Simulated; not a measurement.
**B2Pd (hypothetical, Fm-3m): phonons against volume**

Wanted: mode Grüneisen parameters of B2Pd (hypothetical) and a free-energy fit over volumes. The crystal structure is hypothetical: it was made by swapping elements on a known structure type.

Main program and level: unnamed code; DFT PBE, scalar-relativistic, plane waves, PAW.

### 1. The starting structure

The structure is cubic, space group Fm-3m (No. 225). The conventional cell has a = 5.225 Å, b = 5.225 Å, c = 5.225 Å, α = 90.00°, β = 90.00°, γ = 90.00°. B has 4 Pd at 2.26 Å nearest. Nearest to Pd lie 8 B at 2.26 Å. Farther neighbours are not listed.

### 2. A first coarse run

Before spending time, one coarse run tells the gap and the pressure of the starting cell.

File input.yaml:

```yaml
crystal:
  lattice:
    - [0.0, 2.61259, 2.61259]
    - [2.61259, 0.0, 2.61259]
    - [2.61259, 2.61259, 0.0]
  atoms:
    - { symbol: B, position: [0.25, 0.25, 0.25] }
    - { symbol: B, position: [0.75, 0.75, 0.75] }
    - { symbol: Pd, position: [0.0, 0.0, 0.0] }
kpoints:
  mp_grid: { grid: [6, 6, 6] }
hamiltonian:
  xc: pbe
scf:
  occupations: { method: gaussian, width: 0.1 }
output:
  forces: true
  stress: true
  eigenvalues: true
```

Run with:

```sh
$ dft run input.yaml --threads 4 --pin off --max-ram 8192MiB --backend cpu --events-out ev --progress --plain --runs-dir out
```

Numbers of over 12 decimals in the logs are rounded to 6 here.

Output:

```text
Engine: dft, aarch64-unknown-linux-gnu
Pseudopotentials: kind: paw
Pseudopotential: B, paw, valence charge 3, recommended cutoff 420 eV (normal), B.paw
Pseudopotential: Pd, paw, valence charge 18, recommended cutoff 420 eV (normal), Pd.paw
Functional definition: PBE
  parameter kappa = 0.804
  parameter beta = 0.066725
  exchange = pbe_x(kappa = kappa, mu = beta*pi^2/3)
  correlation = pbe_c(beta = beta)
Crystal: 3 atoms, lattice volume = 35.665 Å³
Basis set: ecut = 420 eV, 725 PW (Γ), exchange–correlation on 50×50×50 points (8 copies of the dense FFT grid, shifted against one another)
Bands: 16, of which v1, the nominal top of the filled ones, is band 12 counted from 1 (11 counted from 0)
Symmetry: 48 space group operations
Space group: Fm-3m (ITA 225), of the structure as read, at distance tolerance 3.3e-5 Å
k-points: 16 of 216
Non-local potential: B, projectors of the file, l = 0: 2, l = 1: 2, l = 2: 1
Non-local potential: Pd, projectors of the file, l = 0: 2, l = 1: 2, l = 2: 2, l = 3: 1
PAW form: soft (Blöchl's): semilocal exchange-correlation on the pseudo side does not see the compensation charge
PAW one-centre angular grid: B, 110 points (default); XC on 64 Gauss nodes
PAW one-centre angular grid: Pd, 590 points (default); XC on 64 Gauss nodes
Initial density: superposition of atomic densities (neutral atoms: chi_scale 0, normalization atom), corrected by the library's trained network
Initial wavefunctions: pseudopotential atomic-orbital guess
Functional: x = pbe(κ = 0.804, μ = 0.219515), c = pbe(β = 0.066725)
SCF iter   1: F=—  HF=-7282.032671 eV  |F-HF|=—  |Δ(HF+E_count)|=         —  Δρ=1.24e-2  dr2=6.85e-2  ethr=1.77e-3  ⟨swp⟩=5.5  Hψ=1219  notcnv=0
preconditioner: auto → LDOS  [insulator: Δε(μ)=0.246 eV  Ē_g=8.283 eV  σ=0.100 eV  W_gap=0.76  n_scr=14 (ndim 8)  ℏωp=24.9 eV  f_vac=0.010  D(μ)=1.68/eV (n_scr^D=14)  ε∞_Penn≈10.0  β→1.0]
SCF iter   2: F=—  HF=-7282.031814 eV  |F-HF|=—  |Δ(HF+E_count)|=   8.57e-4  Δρ=1.27e-2  dr2=5.23e-2  ethr=2.86e-4  ⟨swp⟩=2.9  Hψ=617  notcnv=0  defer=6
SCF iter   3: F=—  HF=-7282.021163 eV  |F-HF|=—  |Δ(HF+E_count)|=   1.07e-2  Δρ=1.43e-3  dr2=4.12e-4  ethr=2.18e-4  ⟨swp⟩=2.2  Hψ=411  notcnv=0  defer=6
SCF iter   4: F=—  HF=-7282.021158 eV  |F-HF|=—  |Δ(HF+E_count)|=   4.89e-6  Δρ=1.54e-4  dr2=5.17e-6  ethr=1.72e-6  ⟨swp⟩=2.1  Hψ=428  notcnv=0  defer=6
SCF iter   5: F=—  HF=-7282.021160 eV  |F-HF|=—  |Δ(HF+E_count)|=   1.88e-6  Δρ=1.28e-5  dr2=4.71e-8  ethr=2.15e-8  ⟨swp⟩=2.2  Hψ=429  notcnv=0  defer=6
SCF iter   6: F=-7282.021160 eV  HF=-7282.021160 eV  |F-HF|=3.95e-10  |Δ(HF+E_count)|=   3.21e-8  Δρ=1.93e-6  dr2=8.13e-10  ethr=1.96e-10  ⟨swp⟩=3.2  Hψ=956  notcnv=0
SCF 1 converged in 6 iterations: F = -7282.021160 eV  dr2 = 8.13e-10
  greatest PAW one-centre occupation: 0.999 electrons in one spin orbital (limit 2), on the Pd atom at site 2 (counted from 0), in its partial waves of l = 0
SCF converged after 6 iterations
Free energy (F): -7282.021160 eV
Harris-Foulkes:  -7282.021160 eV  (|F-HF|=3.95e-10)
Internal energy: -7282.013135 eV  (E = F + TS)
E sigma→0 (E₀):  -7282.017148 eV
Entropy (-TS):   -0.008024 eV (-2.675 meV/atom)
Fermi energy:    12.047583 eV
--- Per-component energies (eV) ---
  E_band       = -266.201188
  E_kinetic    = 593.336354
  E_local      = -2622.673861  (includes V_loc(G=0)·N_el)
  E_nonlocal   = 237.070414
  E_hartree    = 1070.063411
  E_xc         = -228.667932
  E_vxc        = -282.486054  (∫ρ·V_xc dr)
  E_paw        = -3904.842083  (= ΣΔE_a)
  E_vpaw       = -331.573923  (= ΣTr[D̂ρ^β])
  E_aug_tail   = 0.000219  (compensation charges beyond the density's cutoff)
  E_ewald      = -2426.299657
  E_smearing   = -0.008024  (= −TS)
  E_closure    = 0.000000  (closes the sum)
  Σ components = -7282.021160   (vs F -7282.021160, Δ=0.00e0)
--- Forces (eV/Å), atoms counted from 1 ---
  atom   1  B      0.00000000     0.00000000    -0.00000000
  atom   2  B      0.00000000     0.00000000     0.00000000
  atom   3  Pd    -0.00000000     0.00000000     0.00000000
  max |Σ_I F_I| component: 5.55e-17 eV/Å
--- Stress (GPa, compression-positive) ---
      -17.052319       0.000000       0.000000
        0.000000     -17.052319       0.000000
        0.000000      -0.000000     -17.052319
  P = ⅓ Tr σ = -17.0523 GPa (-170.523 kbar)
--- Band table (eV; the first three rows and the last of 16) ---
  k-point 0: bands = [... 8 lower, 8.3699, 8.3699, 12.0865, 16.2756, 16.2756, 16.2756, 16.4533, 16.4533]
  k-point 1: bands = [... 8 lower, 8.2952, 8.2952, 12.4799, 14.1320, 15.1954, 15.1954, 16.5902, 16.6595]
  k-point 2: bands = [... 8 lower, 8.3531, 8.3531, 10.3838, 13.5798, 13.5798, 14.3003, 16.4835, 16.7307]
  k-point 15: bands = [... 8 lower, 8.0437, 8.4777, 9.2857, 9.2940, 10.9373, 15.2754, 17.5341, 18.1719]
```

Elapsed: 0.82 s, on 4 threads of Arm Neoverse V2, shared host; peak memory 0.27 GiB.

The column dr2 measures how far the density is from self-consistency, as an energy; F and HF (Harris–Foulkes) agree once it is small.

Numbers from this step:

```yaml
pressure: -17.05 GPa
volume_per_atom: 11.89 Å³
gap_on_the_k_mesh: 0 eV
```

The start is under -17 GPa at this level and looks like a metal on this mesh.

### 3. A loose first relaxation

The start is far from rest, so a relaxation with loose thresholds first brings it near the minimum.

Changes to input.yaml since step 2:

```diff
@@ -19 +19,6 @@
   eigenvalues: true
+relax:
+  adjacent_minimum: "off"
+  f_tol: 0.05
+  max_steps: 80
+  cell: { stress_tol: 0.5 }
```

Output:

```text
[...]
Crystal: 3 atoms, lattice volume = 35.665 Å³
Basis set: ecut = 420 eV, 725 PW (Γ), exchange–correlation on 50×50×50 points (8 copies of the dense FFT grid, shifted against one another)
Bands: 16, of which v1, the nominal top of the filled ones, is band 12 counted from 1 (11 counted from 0)
Symmetry: 48 space group operations
[...]
k-points: 16 of 216
[...]
SCF iter   1: F=—  HF=-7282.032671 eV  |F-HF|=—  |Δ(HF+E_count)|=         —  Δρ=1.24e-2  dr2=6.85e-2  ethr=1.77e-3  ⟨swp⟩=5.5  Hψ=1219  notcnv=0
[...]
SCF iter   6: F=-7282.021160 eV  HF=-7282.021160 eV  |F-HF|=3.95e-10  |Δ(HF+E_count)|=   3.21e-8  Δρ=1.93e-6  dr2=8.13e-10  ethr=1.96e-10  ⟨swp⟩=3.2  Hψ=956  notcnv=0
SCF 1 converged in 6 iterations: F = -7282.021160 eV  dr2 = 8.13e-10
[...]
relax step   1: F+E_penalty+E_count = -7282.02115994 eV  Δ(F+E_penalty+E_count) = +0.000e0 eV  max|allowed force component| = 9.252e-18 eV/Å  Δτ_max = 0.0000 Å  P = -17.052 GPa  Ω = 35.665 Å³  (6 SCF iters, dr2 threshold 1.00e-7 eV, accepted)
Crystal: 3 atoms, lattice volume = 32.036 Å³
Basis set: ecut = 420 eV, 609 PW (Γ), exchange–correlation on 50×50×50 points (8 copies of the dense FFT grid, shifted against one another)
[...]
iter 1 solved again at ethr=1.54e-3 eV; its pass at ethr=3.10e-3 eV (dr2=3.70e-1 eV) is discarded
[...]
SCF iter   6: F=-7282.234363 eV  HF=-7282.234363 eV  |F-HF|=1.09e-10  |Δ(HF+E_count)|=   8.16e-9  Δρ=2.06e-6  dr2=5.01e-10  ethr=3.62e-10  ⟨swp⟩=3.5  Hψ=974  notcnv=0
SCF 2 converged in 6 iterations: F = -7282.234363 eV  dr2 = 5.01e-10
relax step   2: F+E_penalty+E_count = -7282.23436322 eV  Δ(F+E_penalty+E_count) = -2.132e-1 eV  max|allowed force component| = 1.311e-16 eV/Å  Δτ_max = 0.0000 Å  P = +0.352 GPa  Ω = 32.036 Å³  energy of the carried Pulay correction = +2.902e-3 eV  (6 SCF iters, dr2 threshold 3.00e-7 eV, accepted)
Basis set: ecut = 420 eV, 609 PW (Γ), exchange–correlation on 48×48×48 points (8 copies of the dense FFT grid, shifted against one another)
[...]
SCF iter   4: F=-7282.231598 eV  HF=-7282.231598 eV  |F-HF|=2.78e-9  |Δ(HF+E_count)|=   1.41e-7  Δρ=5.18e-6  dr2=2.58e-9  ethr=1.25e-11  ⟨swp⟩=3.2  Hψ=1121  notcnv=0
SCF 3 converged in 4 iterations: F = -7282.231598 eV  dr2 = 2.58e-9
relax step   3: F+E_penalty+E_count = -7282.23159801 eV  Δ(F+E_penalty+E_count) = +2.765e-3 eV  max|allowed force component| = 1.218e-16 eV/Å  Δτ_max = 0.0000 Å  P = +0.349 GPa  Ω = 32.036 Å³  stress off target by 3.49e-1 GPa  SCF on the basis re-selected at this cell (its energy is not comparable with the rows above)  (4 SCF iters)
basis re-selected at this cell: Δ(F+E_penalty+E_count) = +2.765e-3 eV, ΔP = -0.002 GPa vs the last step (what re-selecting the basis moved, of the pressure what is left beyond the Pulay correction that the steps carried, after the strain that the cell walked since its last selection, with what the two solves' SCF thresholds leave and, on support functions, any second-order correction that the steps lacked; it is no measure of the basis error at this ecutwfc). The dense FFT grid was sized anew with the basis: this SCF ran on 24×24×24 points, the steps before it on 25×25×25, so part of this shift can come from that change (see relax.cell in the input reference). [rest of the remark cut]
SCF converged after 4 iterations
Free energy (F): -7282.231598 eV
[...]
Internal energy: -7282.221814 eV  (E = F + TS)
E sigma→0 (E₀):  -7282.226706 eV
Entropy (-TS):   -0.009784 eV (-3.261 meV/atom)
Fermi energy:    13.929176 eV
[...]
--- Stress (GPa, compression-positive) ---
        0.349156       0.000000       0.000000
        0.000000       0.349156      -0.000000
        0.000000      -0.000000       0.349156
  P = ⅓ Tr σ = 0.3492 GPa (3.492 kbar)
--- Band table (eV; the first three rows and the last of 16) ---
  k-point 0: bands = [... 8 lower, 9.8702, 9.8702, 14.5919, 18.4783, 18.4783, 18.4783, 18.9375, 18.9375]
  k-point 1: bands = [... 8 lower, 9.7784, 9.7784, 14.9424, 16.3199, 17.4233, 17.4233, 18.8119, 19.0052]
  k-point 2: bands = [... 8 lower, 9.8517, 9.8517, 12.2572, 15.5805, 15.5805, 16.6026, 18.9913, 19.1359]
  k-point 15: bands = [... 8 lower, 9.5385, 10.0678, 10.9249, 10.9690, 12.7927, 17.8532, 20.0412, 20.5525]
--- Relaxed structure (2 steps of the walk, 2 accepted, 1 SCFs on fresh bases) ---
  F+E_penalty+E_count = -7282.23159801 eV   max|allowed force component| = 1.218e-16 eV/Å   (the final SCF, on the basis selected at the relaxed cell)
  cell:  # Å, volume = 32.0358 Å³
    - [0, 2.520782, 2.520782]
    - [2.520782, 0, 2.520782]
    - [2.520782, 2.520782, 0]
  atoms:
    - { symbol: B, position: [0.25, 0.25, 0.25] }
    - { symbol: B, position: [0.75, 0.75, 0.75] }
    - { symbol: Pd, position: [0, 0, 0] }
```

It took 0.82 s on 4 threads; peak memory 0.29 GiB.

Relaxation path:

| step | energy less that of the first step (eV) | largest force component (eV/Å) | pressure (GPa) | volume (Å³) |
| --- | --- | --- | --- | --- |
| 1 | 0.0000 | 0.0000 | -17.05 | 35.67 |
| 2 | -0.2132 | 0.0000 | 0.35 | 32.04 |
| 3* | -0.2104 | 0.0000 | 0.35 | 32.04 |

Relaxation steps marked * repeat the geometry before them on a plane-wave basis chosen anew for their cell, so energy and pressure can jump there.

The run keeps the 48 symmetry operations that it works with, so distortions that break them were not tested.

| conventional cell, symmetrised | before | after | change |
| --- | --- | --- | --- |
| a (Å) | 5.225 | 5.042 | -3.5 % |
| b (Å) | 5.225 | 5.042 | -3.5 % |
| c (Å) | 5.225 | 5.042 | -3.5 % |
| volume (Å³/atom) | 11.89 | 10.68 | -10.2 % |

The relaxed structure:

```cif
data_structure
_symmetry_space_group_name_H-M 'P 1'
_symmetry_Int_Tables_number 1
_cell_length_a 3.5649
_cell_length_b 3.5649
_cell_length_c 3.5649
_cell_angle_alpha 60.000
_cell_angle_beta 60.000
_cell_angle_gamma 60.000
_cell_volume 32.04
loop_
_atom_site_label
_atom_site_type_symbol
_atom_site_fract_x
_atom_site_fract_y
_atom_site_fract_z
_atom_site_occupancy
B1 B 0.25000 0.25000 0.25000 1
B2 B 0.75000 0.75000 0.75000 1
Pd3 Pd 0.00000 0.00000 0.00000 1
```

This step gave:

| Quantity | Value |
| --- | --- |
| pressure | 0.3492 GPa |
| volume per atom | 10.68 Å³ |

The relaxation ends with a pressure of 0.35 GPa.

(Part 1 of 5 ends here.)

[Logs are printed without paths, hosts, clocks, repeated set-up lines and the standing remarks that a program may print on its own settings, such as how far it seeks lower states.]

[Hosts, paths, dates, database ids (printed as entryN), source tags and the programs' standing remarks are cut or masked in the printed files.]

[A step with changed settings may run another functional than the one named; its input shows which.]

[Of the runs on displaced cells, only some may be shown.]
